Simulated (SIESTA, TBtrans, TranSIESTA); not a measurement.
# Transport through 13 atomic layers of Si(001), Si-terminated, between Fe(100) leads, part 4 of 4

How much does the conductance of 13 atomic layers of Si(001), Si-terminated, between Fe(100) leads change when one lead's moments are turned? The current runs along the third cell vector; the first and last atoms are layers of the leads.

SIESTA 5.4.2, TranSIESTA 5.4.2 and TBtrans 5.4.2; LDA, numerical atomic orbitals (SZP), PseudoDojo norm-conserving files converted to PSML; Green functions with half-infinite leads (the session's first sound run).

So far, conductance (G₀): step 4 (transmission at zero bias, case parallel) 0.0146.

### 6. Self-consistent junction, 0 V, case antiparallel

This step: LDA, numerical atomic orbitals (SZP), PseudoDojo norm-conserving files converted to PSML; open system by non-equilibrium Green functions (TranSIESTA 5.4.2).

System of this step: 13 atomic layers of Si(001), Si-terminated, between Fe(100) leads, antiparallel. The cell holds 47 atoms: 34 Fe and 13 Si. Cell: a = 4.002 Å, b = 4.002 Å, c = 41.567 Å, α = 90.0°, β = 90.0°, γ = 90.0°. Regions: left electrode layer, 12 atoms (12 Fe); scattering region, 23 atoms (10 Fe and 13 Si); right electrode layer, 12 atoms (12 Fe). The structure's axis is c.

Changed here: antiparallel.

The input, DEV.fdf:

```
SystemLabel DEV
NumberOfAtoms 47
NumberOfSpecies 2
%block ChemicalSpeciesLabel
  1 26 Fe
  2 14 Si
%endblock ChemicalSpeciesLabel
LatticeConstant 1.0 Ang
%block LatticeVectors
  4.002224 0.000000 0.000000
  0.000000 4.002224 0.000000
  0.000000 0.000000 41.567281
%endblock LatticeVectors
AtomicCoordinatesFormat Ang
%block AtomicCoordinatesAndAtomicSpecies
  0.000000 0.000000 0.707500 1
  2.001112 2.001112 0.707500 1
  2.001112 0.000000 2.122500 1
  0.000000 2.001112 2.122500 1
  0.000000 0.000000 3.537500 1
  2.001112 2.001112 3.537500 1
  2.001112 0.000000 4.952500 1
  0.000000 2.001112 4.952500 1
  0.000000 0.000000 6.367500 1
  2.001112 2.001112 6.367500 1
  2.001112 0.000000 7.782500 1
  0.000000 2.001112 7.782500 1
  0.000000 0.000000 9.197500 1
  2.001112 2.001112 9.197500 1
  2.001112 0.000000 10.612500 1
  0.000000 2.001112 10.612500 1
  0.000000 0.000000 12.127640 2
  2.001112 0.000000 13.452390 2
  2.001112 2.001112 14.777140 2
  0.000000 2.001112 16.101890 2
  0.000000 0.000000 17.426640 2
  2.001112 0.000000 18.751390 2
  2.001112 2.001112 20.076140 2
  0.000000 2.001112 21.400890 2
  0.000000 0.000000 22.725640 2
  2.001112 0.000000 24.050390 2
  2.001112 2.001112 25.375140 2
  0.000000 2.001112 26.699890 2
  0.000000 0.000000 28.024640 2
  2.001112 0.000000 29.539781 1
  0.000000 2.001112 29.539781 1
  0.000000 0.000000 30.954781 1
  2.001112 2.001112 30.954781 1
  2.001112 0.000000 32.369781 1
  0.000000 2.001112 32.369781 1
  0.000000 0.000000 33.784781 1
  2.001112 2.001112 33.784781 1
  2.001112 0.000000 35.199781 1
  0.000000 2.001112 35.199781 1
  0.000000 0.000000 36.614781 1
  2.001112 2.001112 36.614781 1
  2.001112 0.000000 38.029781 1
  0.000000 2.001112 38.029781 1
  0.000000 0.000000 39.444781 1
  2.001112 2.001112 39.444781 1
  2.001112 0.000000 40.859781 1
  0.000000 2.001112 40.859781 1
%endblock AtomicCoordinatesAndAtomicSpecies
%block DM.InitSpin
  1 2.50
  2 2.50
  3 2.50
  4 2.50
  5 2.50
  6 2.50
  7 2.50
  8 2.50
  9 2.50
  10 2.50
  11 2.50
  12 2.50
  13 2.50
  14 2.50
  15 2.50
  16 2.50
  30 -2.50
  31 -2.50
  32 -2.50
  33 -2.50
  34 -2.50
  35 -2.50
  36 -2.50
  37 -2.50
  38 -2.50
  39 -2.50
  40 -2.50
  41 -2.50
  42 -2.50
  43 -2.50
  44 -2.50
  45 -2.50
  46 -2.50
  47 -2.50
%endblock DM.InitSpin
XC.Functional LDA
XC.Authors PW92
PAO.BasisSize SZP
PAO.EnergyShift 0.01 Ry
PAO.SplitNorm 0.15
Mesh.Cutoff 300 Ry
ElectronicTemperature 300 K
Spin polarized
MaxSCFIterations 200
SCF.MustConverge true
SCF.DM.Tolerance 0.002
SCF.H.Tolerance 0.03 eV
TS.SCF.DM.Tolerance 0.0001
TS.SCF.H.Tolerance 2.205e-04 Ry
SCF.Mixer.Method Pulay
SCF.Mixer.Weight 0.05
SCF.Mixer.History 10
WriteMullikenPop 1
%block kgrid.MonkhorstPack
  6 0 0 0.0
  0 6 0 0.0
  0 0 2 0.0
%endblock kgrid.MonkhorstPack
%block TS.Elecs
  Left
  Right
%endblock TS.Elecs
%block TS.Elec.Left
  HS ELEC.TSHS
  DM-init bulk
  chemical-potential Left
  semi-inf-direction -A3
  electrode-position 1
  bulk true
  Eta 0.0001 eV
  Out-of-core true
  tbt.Out-of-core false
%endblock TS.Elec.Left
%block TS.Elec.Right
  HS ELECR.TSHS
  DM-init bulk
  chemical-potential Right
  semi-inf-direction +A3
  electrode-position end -1
  bulk true
  Eta 0.0001 eV
  Out-of-core true
  tbt.Out-of-core false
%endblock TS.Elec.Right
%block TS.ChemPots
  Left
  Right
%endblock TS.ChemPots
%block TS.ChemPot.Left
  mu V/2
  contour.eq
    begin
      C-Left
      T-Left
    end
%endblock TS.ChemPot.Left
%block TS.Contour.C-Left
  part circle
  from -110.0 eV + V/2 to -10 kT + V/2
  points 40
  method g-legendre
%endblock TS.Contour.C-Left
%block TS.Contour.T-Left
  part tail
  from prev to inf
  points 10
  method g-fermi
%endblock TS.Contour.T-Left
%block TS.ChemPot.Right
  mu -V/2
  contour.eq
    begin
      C-Right
      T-Right
    end
%endblock TS.ChemPot.Right
%block TS.Contour.C-Right
  part circle
  from -110.0 eV - V/2 to -10 kT - V/2
  points 40
  method g-legendre
%endblock TS.Contour.C-Right
%block TS.Contour.T-Right
  part tail
  from prev to inf
  points 10
  method g-fermi
%endblock TS.Contour.T-Right
TS.Elecs.Neglect.Principal true
TS.Contours.Eq.Pole 2.5 eV
%block TS.Contours.nEq
  neq
%endblock TS.Contours.nEq
%block TS.Contour.nEq.neq
  part line
  from -|V|/2 - 5 kT to |V|/2 + 5 kT
  delta 0.02 eV
  method mid-rule
%endblock TS.Contour.nEq.neq
Diag.ParallelOverK true
SaveElectrostaticPotential true
DM.UseSaveDM true
SolutionMethod transiesta
TS.Voltage 0 eV
TS.SCF.dQ.Converge false
TS.Contours.nEq.Eta 0.005 eV
```

On the command line:

```
$ OMP_NUM_THREADS=1 mpirun -n 4 siesta DEV.fdf > antiparallel.scf0.out
```

What it wrote:

```text
[...]
initatomlists: Number of atoms, orbitals, and projectors:     47   559   846
siesta: k-grid: Number of k-points = 46
ts: Voltage                                         =    0.0000 Volts
Attempting to read DM, EDM from TSDE file... Failed...
Attempting to read DM from file... Failed...
InitMesh: MESH = 48 x 48 x 450 = 1036800
[...]
iscf     Eharris(eV)        E_KS(eV)     FreeEng(eV)     dDmax    Ef(eV) dHmax(eV)
[...]
ts-scf:   28  -150239.746910  -150239.752431  -150239.752431  0.000148 -4.304976  0.002308
[...]
ts-scf:   30  -150239.753574  -150239.750791  -150239.750791  0.000106 -4.304976  0.002216
ts-q:   211.032   191.067     0.995   191.067     0.950  0.444E-01 -0.425E+01
ts-scf:   31  -150239.751856  -150239.751320  -150239.751320  0.000094 -4.304976  0.001282
[...]
SCF Convergence by DM+H criterion
max |DM_out - DM_in|         :     0.0000944437
max |H_out - H_in|      (eV) :     0.0012822532
     Q(TS) - Q(dev)          :     0.0444107664
SCF cycle converged after 31 iterations
Total charge                  [Q]  :    295.89577    300.14864    596.04441
Excess charge                [dQ]  :  4.44108E-02
siesta:         Total = -117320.515213
siesta:         Fermi =      -4.304976
Job completed
```

It took 24 min on 4 MPI ranks of Arm Neoverse V1, shared host; peak memory 1.6 GiB.

Numbers from this step:

- orbitals: 559
- excess charge of the open region: 0.0444 e

Mulliken moment by element, in μB:

| element | atoms | mean | spread (r.m.s.) | least | largest |
| --- | --- | --- | --- | --- | --- |
| Fe | 34 | -0.13 | 2.12 | -2.32 | 2.31 |
| Si | 13 | 0.00 | 0.06 | -0.16 | 0.16 |

The atoms farthest from the mean of their element:

| atom | x, y, z (Å) | Mulliken moment (μB) |
| --- | --- | --- |
| Fe16 | 0.00, 2.00, 10.61 | 2.31 |
| Fe15 | 2.00, 0.00, 10.61 | 2.19 |
| Fe13 | 0.00, 0.00, 9.20 | 2.19 |
| Fe12 | 0.00, 2.00, 7.78 | 2.11 |
| Fe11 | 2.00, 0.00, 7.78 | 2.11 |
| Fe1 | 0.00, 0.00, 0.71 | 2.11 |
| Fe3 | 2.00, 0.00, 2.12 | 2.11 |
| Fe2 | 2.00, 2.00, 0.71 | 2.11 |

The open region is not held to a fixed charge; it ends 0.044 electron over neutrality, which can shift levels. The largest force on an atom between the electrode layers and over 3 Å from them is 2.4 eV/Å, so this geometry lies well off its minimum at this level.

### 7. Transmission at zero bias, case antiparallel

This step: LDA, numerical atomic orbitals (SZP), PseudoDojo norm-conserving files converted to PSML; open system by non-equilibrium Green functions (TBtrans 5.4.2).

The input, TBT.fdf:

```
TS.Voltage 0 eV
%block TBT.k
  8 0 0 0.0
  0 8 0 0.0
  0 0 1 0.0
%endblock TBT.k
%block TBT.Contour.line
  from -1.02 eV to 1.02 eV
  delta 0.04 eV
  method mid-rule
%endblock TBT.Contour.line
TBT.T.Bulk true
TBT.DOS.Gf true
TBT.T.Eig 3
TBT.Elecs.Eta 0.0001 eV
%include DEV.fdf
```

On the command line:

```
$ OMP_NUM_THREADS=1 mpirun -n 4 tbtrans TBT.fdf > antiparallel.tbt0.out
```

What it wrote:

```text
[set-up: chosen lines alone; mixer, timer, moment and ruler lines and repeats of a warning are left out throughout]
                           *  WELCOME TO TBtrans  *
reinit: Reading from file TBT.fdf
reinit: System Label: DEV
tbt: Number of transport k-points = 34
tbt: Electronic temperature (reference)             =  300.0000 K
tbt: No applied bias
tbt:           >> Electrodes <<
tbt: >> Left
tbt:   Chemical shift                               =    0.000000 eV
tbt:   Electronic temperature                       =  300.000000 K
[...]
Right principal cell is perfect!
Region (23): [A]-device
  [ 13 -- 35 ]
  [ 1 -- 12 ]
  [ 13 -- 18 ]
  [ 36 -- 47 ]
  [ 29 -- 35 ]
Region (4): [TRI] device region
tbt: [memory] sum of electrode and sparse: 14.097 MB
tbt: Estimated file size of DEV.TBT_UP.nc: 3.745 MB
[...]
Currents (ensure entire Fermi function window):
Left -> Right, V [V] / I [A]:  0.00000     V /  0.00000     A
Left -> Right, V [V] / P [W]:  0.00000     V /  0.00000     W
[...]
tbt: Estimated file size of DEV.TBT_DN.nc: 3.745 MB
[...]
Currents (ensure entire Fermi function window):
Left -> Right, V [V] / I [A]:  0.00000     V /  0.00000     A
Left -> Right, V [V] / P [W]:  0.00000     V /  0.00000     W
```

Run time: 6.4 min. Hardware: 4 MPI ranks; peak memory 0.28 GiB.

Numbers from this step:

* transmission of spin up: 0.006411
* transmission of spin down: 0.006347
* conductance: 0.007722 G₀
* conductance per area: 3.74e12 S/m²

Each spin. The transmission by energy, zero at the Fermi level:

| energy (eV) | up | down |
| --- | --- | --- |
| -1.000 | 0.123 | 0.123 |
| -0.920 | 0.191 | 0.190 |
| -0.880 | 0.166 | 0.165 |
| -0.800 | 0.115 | 0.113 |
| -0.720 | 0.0502 | 0.0566 |
| -0.640 | 0.0747 | 0.0740 |
| -0.600 | 0.0619 | 0.0638 |
| -0.520 | 0.0316 | 0.0315 |
| -0.440 | 0.0182 | 0.0180 |
| -0.360 | 0.00992 | 0.0100 |
| -0.320 | 0.00888 | 0.00886 |
| -0.240 | 0.00859 | 0.00755 |
| -0.160 | 0.0298 | 0.0292 |
| -0.120 | 0.00918 | 0.00971 |
| -0.040 | 0.0106 | 0.0108 |
| 0.000 | 0.00641 | 0.00635 |
| 0.040 | 0.00563 | 0.00562 |
| 0.120 | 0.0121 | 0.0114 |
| 0.160 | 0.00596 | 0.00597 |
| 0.240 | 0.00653 | 0.00651 |
| 0.320 | 0.0219 | 0.0214 |
| 0.360 | 0.0160 | 0.0161 |
| 0.440 | 0.0288 | 0.0287 |
| 0.520 | 0.0102 | 0.0101 |
| 0.600 | 0.0109 | 0.0108 |
| 0.640 | 0.0146 | 0.0146 |
| 0.720 | 0.0217 | 0.0216 |
| 0.800 | 0.0481 | 0.0481 |
| 0.880 | 0.0343 | 0.0344 |
| 0.920 | 0.0551 | 0.0554 |
| 1.000 | 0.166 | 0.167 |

The conductance is 0.00772 G0, 0.53 times that of the case parallel. That is a thermal mean; T at the Fermi level itself gives 0.00638 G0. The largest eigenchannels at the Fermi level pass 0.0062, 0.0061, 1.7e-4 and 1.7e-4 (means over the transverse mesh). Per area that is a resistance of 0.268 Ω µm².

### 8. Magnetoresistance

This step: magnetoresistance from the two alignments (SIESTA post-processed).

The two alignments give the magnetoresistance, (G parallel − G antiparallel) / G antiparallel.

This step gave:

```
conductance, parallel     : 0.01456 G₀
conductance, antiparallel : 0.007722 G₀
magnetoresistance         : 88.56 %
```

### 9. Summary of results

```json
{
 "conductance, parallel": "0.0146 G₀",
 "conductance, antiparallel": "0.00772 G₀",
 "magnetoresistance": "88.6 %"
}
```

What this shows: Turning one lead's moments takes the conductance from 0.0146 to 0.00772 G0, a magnetoresistance of (0.01456 − 0.007722) / 0.007722 = 88.6 %. In the case parallel the junction passes 0.53 % of what the lead's channels allow, which is tunnelling. Its spin polarisation (up − down)/(up + down) at the Fermi level is -5.9 %, and it runs from -51 to -5.9 % within 0.08 eV. The geometry stands as built, unrelaxed; at zero bias the first case bears forces up to 2.4 eV/Å on atoms away from the electrode layers. The transverse mesh and the energy step were not refined, so the conductance is not shown to be converged. TranSIESTA warns that the electrodes have fewer than the 20 k-points along the current that it recommends. The barrier is strained to the lead's lattice, with one termination and registry; semilocal functionals give it too small a gap. Moments are collinear throughout. Of the session's 8 records, 1 is not shown: repeated electrode runs and relaxations, cycles of the same form as earlier ones, some side tests of settings, or summaries that rest on unsound runs.

[Logs are printed without paths, hosts, clocks, repeated set-up lines and the standing remarks that a program may print on its own settings, such as how far it seeks lower states.]

[Hosts, paths, dates, database ids (printed as entryN), source tags and the programs' standing remarks are cut or masked in the printed files.]

[The hand estimate by Mott's formula is printed only where it lies within 25 % of the full integral.]
